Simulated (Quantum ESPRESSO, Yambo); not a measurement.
A series of runs on Sb (buckled honeycomb monolayer).

The cell holds 2 atoms: 2 Sb. Its edges and angles: a = 4.136 Å, b = 4.136 Å, c = 14.000 Å, α = 90.0°, β = 90.0°, γ = 120.0°. Vacuum lies along c.

```xyz
2
Lattice="4.1362 0.0000 0.0000 -2.0681 3.5820 0.0000 0.0000 0.0000 14.0000" Properties=species:S:1:pos:R:3
Sb    0.0000    2.3880    6.1848
Sb    2.0681    1.1940    7.8152
```

The structure was relaxed with PBE. The runs that relaxed it are not among those shown. Spin-orbit coupling is left out unless a run names it.

Binding of the lowest exciton below the direct gap on several meshes. Program: Yambo 5.3.0.

```csv
run,100 / in-plane k points,binding (eV)
18×18×1,0.3086,0.481
15×15×1,0.4444,0.528
9×9×1,1.235,0.692
6×6×1,2.778,0.804
```

Q: Fit the values against 100 / in-plane k points by a straight line and predict the withheld run, 12×12×1 (100 / in-plane k points = 0.6944). How good is the prediction?

Least squares: the means are x = 1.191 and y = 0.626 eV; Σ(x − x̄)(y − ȳ) = 0.4865 and Σ(x − x̄)² = 3.856, so the slope is 0.1262.

binding: 0.476 +0.1262 x eV, with an r.m.s. residual of 0.036 eV. It predicts 0.564 eV; the run gave 0.597 eV, a miss of +0.033 eV, 10 % of the range of the series. The form holds roughly.

With all rows in place the slope between neighbours lies between +0.07258 and +0.3493, so the series is no line and its intercept is not to be trusted; the two rows nearest to it give 0.373 eV.

Limits: not at the basis limit; no spin-orbit coupling.

Wall times in the study that this comes from, which may hold more runs than are used here (PBE, Sb, 2 atoms, cutoff 88 Ry), on shared hosts:

| program | run | k-mesh | bands | hardware | wall time |
| --- | --- | --- | --- | --- | --- |
| Quantum ESPRESSO's pw.x | SCF | 9×9×1 | – | 8 MPI ranks of Arm Neoverse V2 | 18 s |
| Quantum ESPRESSO's pw.x | states at fixed density | 9×9×1 | 47 | 8 MPI ranks of Arm Neoverse V2 | 7.8 s |
| Quantum ESPRESSO's pw.x | states at fixed density | 12×12×1 | 47 | 8 MPI ranks of Arm Neoverse V2 | 13 s |
| Quantum ESPRESSO's pw.x | states at fixed density | 15×15×1 | 47 | 8 MPI ranks of Arm Neoverse V2 | 18 s |
| Quantum ESPRESSO's pw.x | states at fixed density | 18×18×1 | 47 | 8 MPI ranks of Arm Neoverse V2 | 25 s |

Each time is that of one step. Some steps read the files of earlier runs, which need not all be listed here.

[Paths, hosts, dates, memory and timing lines, banners, echoed tables and standing remarks are left out of the program output.]

[Logs are printed without paths, hosts, clocks, repeated set-up lines and the standing remarks that a program may print on its own settings, such as how far it seeks lower states.]

[Runs of the session that timed out or met a known fault of the program may be left out.]

[Hosts, paths, dates, database ids (printed as entryN), source tags and the programs' standing remarks are cut or masked in the printed files.]

[This study's Quantum ESPRESSO runs used version 7.5.]
